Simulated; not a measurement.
**NaCl (001) on SrVO3(001): work function and capacitance**

Aim: how a film of NaCl (001) changes the work function of SrVO3(001), and how thick it looks to a field.

Method: plane-wave DFT, PBEsol-D3(BJ), built-in PAW.

## Step 1: The starting structure

The cell holds 15 atoms: 3 Sr, 9 O and 3 V. Cell: a = 3.988 Å, b = 3.988 Å, c = 27.314 Å, α = 90.0°, β = 90.0°, γ = 90.0°. Vacuum lies along c.

Coordinates:

```cif
data_structure
_symmetry_space_group_name_H-M 'P 1'
_symmetry_Int_Tables_number 1
_cell_length_a 3.9881
_cell_length_b 3.9881
_cell_length_c 27.3138
_cell_angle_alpha 90.000
_cell_angle_beta 90.000
_cell_angle_gamma 90.000
_cell_volume 434.42
loop_
_atom_site_label
_atom_site_type_symbol
_atom_site_fract_x
_atom_site_fract_y
_atom_site_fract_z
_atom_site_occupancy
Sr1 Sr 0.00000 0.00000 0.32950 1
O2 O 0.50000 0.50000 0.32950 1
V3 V 0.50000 0.50000 0.39770 1
O4 O 0.00000 0.50000 0.39770 1
O5 O 0.50000 0.00000 0.39770 1
Sr6 Sr 0.00000 0.00000 0.46590 1
O7 O 0.50000 0.50000 0.46590 1
V8 V 0.50000 0.50000 0.53410 1
O9 O 0.00000 0.50000 0.53410 1
O10 O 0.50000 0.00000 0.53410 1
Sr11 Sr 0.00000 0.00000 0.60230 1
O12 O 0.50000 0.50000 0.60230 1
V13 V 0.50000 0.50000 0.67050 1
O14 O 0.00000 0.50000 0.67050 1
O15 O 0.50000 0.00000 0.67050 1
```

## Step 2: The bare metal

The metal alone, strained to the film's lattice, gives the work function from which the change is counted. The dipole correction removes the false field that a one-sided slab makes across the periodic vacuum, so each face gets a flat vacuum level of its own.

The input, input.yaml:

```yaml
crystal:
  lattice:
    - [3.98808225, 0.0, 0.0]
    - [0.0, 3.98808225, 0.0]
    - [0.0, 0.0, 27.3137575242]
  atoms:
    - { symbol: Sr, position: [0.0, 0.0, 0.3295042797] }
    - { symbol: O, position: [0.5, 0.5, 0.3295042797] }
    - { symbol: V, position: [0.5, 0.5, 0.3977025678] }
    - { symbol: O, position: [0.0, 0.5, 0.3977025678] }
    - { symbol: O, position: [0.5, 0.0, 0.3977025678] }
    - { symbol: Sr, position: [0.0, 0.0, 0.4659008559] }
    - { symbol: O, position: [0.5, 0.5, 0.4659008559] }
    - { symbol: V, position: [0.5, 0.5, 0.5340991441] }
    - { symbol: O, position: [0.0, 0.5, 0.5340991441] }
    - { symbol: O, position: [0.5, 0.0, 0.5340991441] }
    - { symbol: Sr, position: [0.0, 0.0, 0.6022974322] }
    - { symbol: O, position: [0.5, 0.5, 0.6022974322] }
    - { symbol: V, position: [0.5, 0.5, 0.6704957203] }
    - { symbol: O, position: [0.0, 0.5, 0.6704957203] }
    - { symbol: O, position: [0.5, 0.0, 0.6704957203] }
kpoints:
  mp_grid: { grid: [8, 8, 1] }
hamiltonian:
  xc: pbesol
  dispersion: d3bj
scf:
  occupations: { method: fermi_dirac, width: 0.1 }
  convergence: { dr2_threshold: 1.0e-09 }
efield:
  axis: 3
  dipole_correction: true
  ramp_position: 0.97
  ramp_width: 0.06
relax:
  f_tol: 0.005
  max_steps: 90
  constraints: [{ sites: [0, 1, 2, 3, 4] }]
output:
  write_potential: true
  write_density: true
  volumetric_format: npy
```

Started as:

```
$ dft run input.yaml --threads 4 --pin off --max-ram 12288MiB --backend cpu --events-out ev --progress --plain --runs-dir out
```

Numbers of over 12 decimals in the logs are rounded to 6 here.

What it wrote:

```text
Engine: dft, aarch64-unknown-linux-gnu
Pseudopotentials: kind: paw
Pseudopotential: Sr, paw, valence charge 10, recommended cutoff 420 eV (normal), Sr.paw
Pseudopotential: O, paw, valence charge 6, recommended cutoff 420 eV (normal), O.paw
Pseudopotential: V, paw, valence charge 13, recommended cutoff 420 eV (normal), V.paw
Functional definition: PBEsol
  exchange = pbesol_x
  correlation = pbesol_c
Crystal: 15 atoms, lattice volume = 434.420 Å³
Basis set: ecut = 420 eV, 8507 PW (Γ), exchange–correlation on 54×54×384 points (8 copies of the dense FFT grid, shifted against one another)
Bands: 77, of which v1, the nominal top of the filled ones, is band 62 counted from 1 (61 counted from 0)
Symmetry: 8 space group operations
Space group: P4mm (ITA 99), of the structure as read, at distance tolerance 7.6e-5 Å
k-points: 15 of 64
Non-local potential: Sr, projectors of the file, l = 0: 3, l = 1: 2, l = 2: 2
Non-local potential: O, projectors of the file, l = 0: 2, l = 1: 2, l = 2: 1
Non-local potential: V, projectors of the file, l = 0: 3, l = 1: 2, l = 2: 3, l = 3: 1
PAW form: soft (Blöchl's): semilocal exchange-correlation on the pseudo side does not see the compensation charge
PAW frozen core: Sr, regenerated for the run's functional, and the local potential with it (the file was generated under x = pbe(κ = 0.804, μ = 0.219515), c = pbe(β = 0.066725))
PAW frozen core: O, regenerated for the run's functional, and the local potential with it (the file was generated under x = pbe(κ = 0.804, μ = 0.219515), c = pbe(β = 0.066725))
PAW frozen core: V, regenerated for the run's functional, and the local potential with it (the file was generated under x = pbe(κ = 0.804, μ = 0.219515), c = pbe(β = 0.066725))
PAW one-centre angular grid: Sr, 110 points (default); XC on 64 Gauss nodes
PAW one-centre angular grid: O, 110 points (default); XC on 64 Gauss nodes
PAW one-centre angular grid: V, 590 points (default); XC on 64 Gauss nodes
Initial density: superposition of atomic densities (neutral atoms: chi_scale 0, normalization atom), corrected by the library's trained network
Initial wavefunctions: pseudopotential atomic-orbital guess
Functional: x = pbesol(κ = 0.804, μ = 0.123457), c = pbesol(β = 0.046)
SCF iter   1: F=—  HF=-24199.270618 eV  |F-HF|=—  |Δ(HF+E_count)|=         —  Δρ=1.69e-2  dr2=4.30e0  ethr=1.77e-3  p=-0.220 e·Å  D=-9.15e-2 V/Å  ΔV_dip=2.50 eV  dr2_dipole=1.16e0  V_vac-E_F(+/−)=4.27/1.77 eV  ⟨swp⟩=10.7  Hψ=6217  notcnv=0
efield: sawtooth ramp at fractional position 0.9700 (set: `efield.ramp_position`, or a place that a band, a saddle search or an elastic batch's reference lends), width 0.0600; the density the first Hamiltonian is built on has a dipole p = -0.220 e·Å; the dipole correction subtracts the counter field D = -9.15e-2 V/Å, which shifts the + side's vacuum level by +2.50 eV against the − side's; the planar-averaged density in the ramp window peaks in size at 1.5e-5 e/Å³
preconditioner: auto → LDOS  [metal: Δε(μ)=0.095 eV  Ē_g=10.932 eV  σ=0.100 eV  W_gap=0.22  n_scr=70 (ndim 8)  ℏωp=17.2 eV  f_vac=0.551  D(μ)=5.94/eV (n_scr^D=12)  β→1.0]
SCF iter   2: F=—  HF=-24199.254869 eV  |F-HF|=—  |Δ(HF+E_count)|=   1.57e-2  Δρ=1.40e-2  dr2=1.15e0  ethr=1.77e-3  p=-0.221 e·Å  D=-9.22e-2 V/Å  ΔV_dip=2.52 eV  dr2_dipole=2.47e-1  V_vac-E_F(+/−)=4.28/1.76 eV  ⟨swp⟩=2.7  Hψ=2170  notcnv=0  defer=8
SCF iter   3: F=—  HF=-24199.108916 eV  |F-HF|=—  |Δ(HF+E_count)|=   1.46e-1  Δρ=1.26e-3  dr2=7.80e-3  ethr=9.35e-4  p=-0.222 e·Å  D=-9.24e-2 V/Å  ΔV_dip=2.52 eV  dr2_dipole=7.35e-4  V_vac-E_F(+/−)=4.21/1.69 eV  ⟨swp⟩=2.3  Hψ=1822  notcnv=0  defer=8
SCF iter   4: F=—  HF=-24199.110119 eV  |F-HF|=—  |Δ(HF+E_count)|=   1.20e-3  Δρ=7.48e-4  dr2=3.94e-3  ethr=6.34e-6  p=-0.225 e·Å  D=-9.38e-2 V/Å  ΔV_dip=2.56 eV  dr2_dipole=5.07e-4  V_vac-E_F(+/−)=4.21/1.65 eV  ⟨swp⟩=2.0  Hψ=2167  notcnv=0  defer=7
SCF iter   5: F=—  HF=-24199.109990 eV  |F-HF|=—  |Δ(HF+E_count)|=   1.29e-4  Δρ=2.91e-4  dr2=8.97e-4  ethr=3.20e-6  p=-0.227 e·Å  D=-9.45e-2 V/Å  ΔV_dip=2.58 eV  dr2_dipole=2.80e-4  V_vac-E_F(+/−)=4.21/1.63 eV  ⟨swp⟩=2.0  Hψ=1909  notcnv=0  defer=7
SCF iter   6: F=—  HF=-24199.110200 eV  |F-HF|=—  |Δ(HF+E_count)|=   2.10e-4  Δρ=1.25e-4  dr2=1.61e-4  ethr=7.29e-7  p=-0.230 e·Å  D=-9.57e-2 V/Å  ΔV_dip=2.62 eV  dr2_dipole=4.41e-5  V_vac-E_F(+/−)=4.21/1.60 eV  ⟨swp⟩=2.1  Hψ=1816  notcnv=0  defer=7
SCF iter   7: F=—  HF=-24199.110180 eV  |F-HF|=—  |Δ(HF+E_count)|=   2.07e-5  Δρ=3.53e-5  dr2=1.71e-5  ethr=1.31e-7  p=-0.232 e·Å  D=-9.65e-2 V/Å  ΔV_dip=2.64 eV  dr2_dipole=1.06e-5  V_vac-E_F(+/−)=4.21/1.58 eV  ⟨swp⟩=2.1  Hψ=1800  notcnv=0  defer=7
SCF iter   8: F=—  HF=-24199.109366 eV  |F-HF|=—  |Δ(HF+E_count)|=   8.13e-4  Δρ=2.93e-5  dr2=9.19e-6  ethr=1.39e-8  p=-0.233 e·Å  D=-9.69e-2 V/Å  ΔV_dip=2.65 eV  dr2_dipole=6.21e-6  V_vac-E_F(+/−)=4.21/1.57 eV  ⟨swp⟩=2.3  Hψ=2133  notcnv=0  defer=7
SCF iter   9: F=—  HF=-24199.109999 eV  |F-HF|=—  |Δ(HF+E_count)|=   6.32e-4  Δρ=1.06e-5  dr2=1.22e-6  ethr=7.47e-9  p=-0.233 e·Å  D=-9.72e-2 V/Å  ΔV_dip=2.65 eV  dr2_dipole=5.70e-7  V_vac-E_F(+/−)=4.21/1.56 eV  ⟨swp⟩=2.0  Hψ=1293  notcnv=0  defer=7
SCF iter  10: F=—  HF=-24199.110001 eV  |F-HF|=—  |Δ(HF+E_count)|=   2.20e-6  Δρ=5.41e-6  dr2=1.96e-7  ethr=9.88e-10  p=-0.234 e·Å  D=-9.73e-2 V/Å  ΔV_dip=2.66 eV  dr2_dipole=8.68e-8  V_vac-E_F(+/−)=4.21/1.55 eV  ⟨swp⟩=2.5  Hψ=1758  notcnv=0  defer=7
SCF iter  11: F=—  HF=-24199.110001 eV  |F-HF|=—  |Δ(HF+E_count)|=   2.64e-7  Δρ=3.51e-6  dr2=8.42e-8  ethr=1.59e-10  p=-0.234 e·Å  D=-9.74e-2 V/Å  ΔV_dip=2.66 eV  dr2_dipole=1.10e-10  V_vac-E_F(+/−)=4.21/1.55 eV  ⟨swp⟩=2.6  Hψ=1918  notcnv=0  defer=7
SCF iter  12: F=—  HF=-24199.110001 eV  |F-HF|=—  |Δ(HF+E_count)|=   2.10e-7  Δρ=1.22e-6  dr2=1.82e-8  ethr=6.85e-11  p=-0.234 e·Å  D=-9.74e-2 V/Å  ΔV_dip=2.66 eV  dr2_dipole=6.09e-9  V_vac-E_F(+/−)=4.21/1.55 eV  ⟨swp⟩=2.5  Hψ=1678  notcnv=0  defer=7
SCF iter  13: F=—  HF=-24199.110001 eV  |F-HF|=—  |Δ(HF+E_count)|=   1.32e-8  Δρ=4.18e-7  dr2=2.18e-9  ethr=1.48e-11  p=-0.234 e·Å  D=-9.75e-2 V/Å  ΔV_dip=2.66 eV  dr2_dipole=5.36e-10  V_vac-E_F(+/−)=4.21/1.55 eV  ⟨swp⟩=2.5  Hψ=1403  notcnv=0  defer=7
SCF iter  14: F=-24199.110001 eV  HF=-24199.110001 eV  |F-HF|=1.49e-10  |Δ(HF+E_count)|=   2.75e-9  Δρ=2.20e-7  dr2=8.38e-10  ethr=1.00e-12  p=-0.234 e·Å  D=-9.75e-2 V/Å  ΔV_dip=2.66 eV  dr2_dipole=2.97e-10  V_vac-E_F(+/−)=4.21/1.55 eV  ⟨swp⟩=9.3  Hψ=7545  notcnv=0
[...]
efield: sawtooth ramp at fractional position 0.9700 (set: `efield.ramp_position`, or a place that a band, a saddle search or an elastic batch's reference lends), width 0.0600; the density the first Hamiltonian is built on has a dipole p = -0.255 e·Å; the dipole correction subtracts the counter field D = -1.06e-1 V/Å, which shifts the + side's vacuum level by +2.90 eV against the − side's; the planar-averaged density in the ramp window peaks in size at 1.1e-5 e/Å³
preconditioner: auto → LDOS  [metal: Δε(μ)=0.035 eV  Ē_g=11.090 eV  σ=0.100 eV  W_gap=0.09  n_scr=70 (ndim 8)  ℏωp=17.2 eV  f_vac=0.557  D(μ)=5.32/eV (n_scr^D=12)  β→1.0]
SCF iter   2: F=—  HF=-24199.362781 eV  |F-HF|=—  |Δ(HF+E_count)|=   6.55e-4  Δρ=4.25e-5  dr2=1.33e-5  ethr=1.92e-8  p=-0.255 e·Å  D=-1.06e-1 V/Å  ΔV_dip=2.91 eV  dr2_dipole=8.15e-9  V_vac-E_F(+/−)=4.39/1.48 eV  ⟨swp⟩=2.1  Hψ=2186  notcnv=0  defer=7
SCF iter   3: F=—  HF=-24199.362777 eV  |F-HF|=—  |Δ(HF+E_count)|=   3.50e-6  Δρ=2.09e-5  dr2=2.00e-6  ethr=1.08e-8  p=-0.255 e·Å  D=-1.06e-1 V/Å  ΔV_dip=2.90 eV  dr2_dipole=1.46e-8  V_vac-E_F(+/−)=4.38/1.48 eV  ⟨swp⟩=2.0  Hψ=1727  notcnv=0  defer=7
SCF iter   4: F=—  HF=-24199.363396 eV  |F-HF|=—  |Δ(HF+E_count)|=   6.18e-4  Δρ=6.17e-6  dr2=2.82e-7  ethr=1.62e-9  p=-0.255 e·Å  D=-1.06e-1 V/Å  ΔV_dip=2.90 eV  dr2_dipole=2.69e-8  V_vac-E_F(+/−)=4.38/1.48 eV  ⟨swp⟩=2.0  Hψ=1849  notcnv=0  defer=7
SCF iter   5: F=—  HF=-24199.363396 eV  |F-HF|=—  |Δ(HF+E_count)|=   6.14e-8  Δρ=1.67e-6  dr2=2.19e-8  ethr=2.29e-10  p=-0.255 e·Å  D=-1.06e-1 V/Å  ΔV_dip=2.90 eV  dr2_dipole=1.29e-9  V_vac-E_F(+/−)=4.38/1.48 eV  ⟨swp⟩=2.0  Hψ=1783  notcnv=0  defer=7
SCF iter   6: F=—  HF=-24199.363396 eV  |F-HF|=—  |Δ(HF+E_count)|=   3.65e-8  Δρ=5.72e-7  dr2=2.45e-9  ethr=1.78e-11  p=-0.255 e·Å  D=-1.06e-1 V/Å  ΔV_dip=2.90 eV  dr2_dipole=7.96e-10  V_vac-E_F(+/−)=4.38/1.48 eV  ⟨swp⟩=2.1  Hψ=1760  notcnv=0  defer=7
SCF iter   7: F=-24199.363396 eV  HF=-24199.363396 eV  |F-HF|=7.24e-10  |Δ(HF+E_count)|=   7.11e-9  Δρ=1.97e-7  dr2=6.87e-10  ethr=1.00e-12  p=-0.255 e·Å  D=-1.06e-1 V/Å  ΔV_dip=2.90 eV  dr2_dipole=5.49e-10  V_vac-E_F(+/−)=4.38/1.48 eV  ⟨swp⟩=9.0  Hψ=7334  notcnv=0
WARN: efield: at this solve's end the planar-averaged density reaches 1.10e-5 e/Å³ inside the ramp window [0.9334, 0.0666] (bound 1e-5 e/Å³), and -1.23e-6 e/Å³ on another of its planes; the window's nearer edge stands 7.18 Å from this solve's nearest atom along the axis. Its work functions, free energy, forces, stress, dipole, levels and responses can be off, and this figure does not tell by how much. A short vacuum, a low `basis.ecutwfc` or `basis.ecutrho_ratio` and negative occupations (`scf.occupations.method`) can put density there. See the manual's quickstart, § The vacuum guard
SCF 6 converged in 7 iterations: F = -24199.363396 eV  dr2 = 6.87e-10
relax step   6: F+E_penalty+E_count = -24199.36339586 eV  Δ(F+E_penalty+E_count) = -1.265e-5 eV  max|allowed force component| = 2.658e-3 eV/Å  Δτ_max = 0.0007 Å  (7 SCF iters, accepted)
NSCF: frozen V_eff on 15 k-points
the band table was solved once a step of the walk had ended and its energy, with any forces and stress, was formed, with the checks that follow a solve (5539 applications of the Hamiltonian). They found nothing against the state; the energy, forces and stress were not computed again (output.eigenvalues in the input reference)
WARN: The output density's exchange-correlation potential varies sharply where the density is thin. Do not read a vacuum level from v_tot or v_xc, or from such a field of the output density. On a cell that repeats whose density bears no net charge and no dipole along the vacuum's axis use v_es (v_loc + v_h of the components); under efield.dipole_correction with no amplitude use v_es + v_field, which holds any externa [...]
SCF converged after 7 iterations
Free energy (F): -24199.363396 eV
Harris-Foulkes:  -24199.363396 eV  (|F-HF|=7.24e-10)
Internal energy: -24199.181951 eV  (E = F + TS)
E sigma→0 (E₀):  -24199.272673 eV
Entropy (-TS):   -0.181445 eV (-12.096 meV/atom)
Fermi energy:    3.077665 eV
Dipole field:    D = -0.106343 V/Å  (p = -0.255304 e·Å, saw-weighted, corrected)
Work function:   Φ+ = 4.3845 eV   Φ− = 1.4796 eV
Levels:          The Fermi level and band energies are counted from a zero that moves with the ramp; work functions are not
Vacuum region:   at the solve's end the planar-averaged density reaches 1.10e-5 e/Å³ inside the ramp window [0.9334, 0.0666] (bound 1e-5 e/Å³), and -1.23e-6 e/Å³ on another of its planes
--- Per-component energies (eV) ---
  E_band       = -1807.137621
  E_kinetic    = 3302.055513
  E_local      = -149436.189169  (includes V_loc(G=0)·N_el)
  E_nonlocal   = 897.263770
  E_hartree    = 73133.275033
  E_xc         = -1558.795899
  E_vxc        = -1820.206166  (∫ρ·V_xc dr)
  E_paw        = -12551.195550  (= ΣΔE_a)
  E_vpaw       = -1018.799691  (= ΣTr[D̂ρ^β])
  E_aug_tail   = 0.022547  (compensation charges beyond the density's cutoff)
  E_efield     = 0.013575  (sawtooth field / dipole correction)
  E_vefield    = 2.175657  (∫n·V_field dr)
  E_ewald      = 62015.921944
  E_disp       = -2.723386  (pairwise vdW)
  E_core_change = 1.169671  (= ΣΔE_core)
  E_smearing   = -0.181445  (= −TS)
  E_closure    = 0.000000  (closes the sum)
  Σ components = -24199.363396   (vs F -24199.363396, Δ=0.00e0)
--- Forces (eV/Å), atoms counted from 1 ---
  atom   1  Sr     0.00000000     0.00000000     1.78748991
  atom   2  O     -0.00000000     0.00000000    -0.76374879
  atom   3  V     -0.00000000     0.00000000    -0.55789652
  atom   4  O      0.00000000     0.00000000    -0.23180036
  atom   5  O      0.00000000     0.00000000    -0.23180036
  atom   6  Sr    -0.00000000     0.00000000    -0.00253634
  atom   7  O     -0.00000000     0.00000000    -0.00223512
  atom   8  V     -0.00000000     0.00000000     0.00010471
  atom   9  O      0.00000000     0.00000000     0.00100744
  atom  10  O      0.00000000     0.00000000     0.00100744
  atom  11  Sr     0.00000000     0.00000000    -0.00077601
  atom  12  O     -0.00000000     0.00000000     0.00127993
  atom  13  V      0.00000000     0.00000000    -0.00265807
  atom  14  O     -0.00000000     0.00000000     0.00131112
  atom  15  O      0.00000000     0.00000000     0.00131112
  max |Σ_I F_I| component: 6.01e-5 eV/Å
--- Band table (eV; the first three rows and the last of 15) ---
  k-point 0: bands = [... 58 lower, 0.9055, 0.9055, 2.1052, 2.2737, 2.3903, 2.4598, 2.4598, 3.1533, ... 11 higher]
  k-point 1: bands = [... 58 lower, 0.6224, 0.6543, 2.4174, 2.4680, 2.5998, 2.6491, 2.7219, 3.2427, ... 11 higher]
  k-point 2: bands = [... 58 lower, 0.4022, 0.5464, 2.4787, 3.0279, 3.1275, 3.1873, 3.3205, 3.4023, ... 11 higher]
  k-point 14: bands = [... 58 lower, 1.0329, 1.5611, 3.8471, 3.8471, 4.0935, 4.1096, 4.1096, 4.3093, ... 11 higher]
--- Relaxed structure (6 steps of the walk, 6 accepted, 0 SCFs on fresh bases) ---
  F+E_penalty+E_count = -24199.36339586 eV   max|allowed force component| = 2.658e-3 eV/Å
  atoms:
    - { symbol: Sr, position: [0.0, 0.0, 0.329504] }
    - { symbol: O, position: [0.5, 0.5, 0.329504] }
    - { symbol: V, position: [0.5, 0.5, 0.3977025678] }
    - { symbol: O, position: [0.0, 0.5, 0.3977025678] }
    - { symbol: O, position: [0.5, 0.0, 0.3977025678] }
    - { symbol: Sr, position: [0, 0.0, 0.466607] }
    - { symbol: O, position: [0.5, 0.5, 0.464433] }
    - { symbol: V, position: [0.5, 0.5, 0.532137] }
    - { symbol: O, position: [0, 0.5, 0.532268] }
    - { symbol: O, position: [0.5, 0.0, 0.532268] }
    - { symbol: Sr, position: [0, 0.0, 0.604643] }
    - { symbol: O, position: [0.5, 0.5, 0.599960] }
    - { symbol: V, position: [0.5, 0.5, 0.663416] }
    - { symbol: O, position: [0, 0.5, 0.666398] }
    - { symbol: O, position: [0.5, 0.0, 0.666398] }
```

Run time: 1.7 min. Hardware: 4 threads of Arm Neoverse V1, shared host; peak memory 1.1 GiB; 6.6 min of CPU time.

This run has no spin polarisation although its electron count is odd.

Relaxation path:

| step | energy less that of the first step (eV) | largest force component (eV/Å) |
| --- | --- | --- |
| 1 | 0.0000 | 2.9655 |
| 2 | -0.1700 | 1.4693 |
| 3 | -0.2482 | 0.3321 |
| 4 | -0.2524 | 0.1933 |
| 5 | -0.2534 | 0.0163 |
| 6 | -0.2534 | 0.0027 |

The run keeps the 8 symmetry operations that it works with, so distortions that break them were not tested.

The atoms that moved most (Å):

| atom | dx | dy | dz | length |
| --- | --- | --- | --- | --- |
| V13 | 0.000 | 0.000 | -0.193 | 0.193 |
| O14 | 0.000 | 0.000 | -0.112 | 0.112 |
| O15 | 0.000 | 0.000 | -0.112 | 0.112 |
| Sr11 | 0.000 | 0.000 | 0.064 | 0.064 |
| O12 | 0.000 | 0.000 | -0.064 | 0.064 |
| V8 | 0.000 | 0.000 | -0.054 | 0.054 |
| O10 | 0.000 | 0.000 | -0.050 | 0.050 |
| O9 | 0.000 | 0.000 | -0.050 | 0.050 |

Numbers from this step:

| Property | Result |
| --- | --- |
| energy at zero smearing | -24199.2727 eV |
| work function, upper face | 4.384 eV |
| work function, lower face | 1.480 eV |
| dipole along the normal | -0.2553 e·Å |
| step between the vacuum levels | 2.905 eV |

Running mean over 3.726 and then 2.82 Å of the planar mean; the ramp of the sawtooth is left out. Table of electron's electrostatic potential energy less the Fermi level by z:

z (Å), electron's electrostatic potential energy less the Fermi level (eV) and a bar from the least value:
```
        4       1.43 #######################
        5       1.33 #######################
        6       0.57 #####################
        7      -1.32 ################
        8      -3.81 ##########
        9      -6.10 ####
       10      -7.39 #
       11      -7.88 
       12      -7.87 
       13      -7.82 
       14      -7.73 
       15      -7.76 
       16      -7.78 
       17      -7.16 ##
       18      -4.92 #######
       19      -1.73 ###############
       20       1.57 #######################
       21       3.51 ############################
       22       4.32 ##############################
       23       4.38 ##############################
       24       4.37 ##############################
```

The relaxation took 6 steps and lowered the energy by 0.25 eV; the largest force on the free atoms ends at 0.0027 eV/Å.

The work function of the upper face is 4.38 eV.

(Part 1 of 7 ends here.)

[Logs are printed without paths, hosts, clocks, repeated set-up lines and the standing remarks that a program may print on its own settings, such as how far it seeks lower states.]

[Hosts, paths, dates, database ids (printed as entryN), source tags and the programs' standing remarks are cut or masked in the printed files.]

[Maps of the electrostatic potential energy from the program leave out the sawtooth potential of an applied field or a dipole correction, so their vacuum need not be flat; planar profiles and work functions include it.]
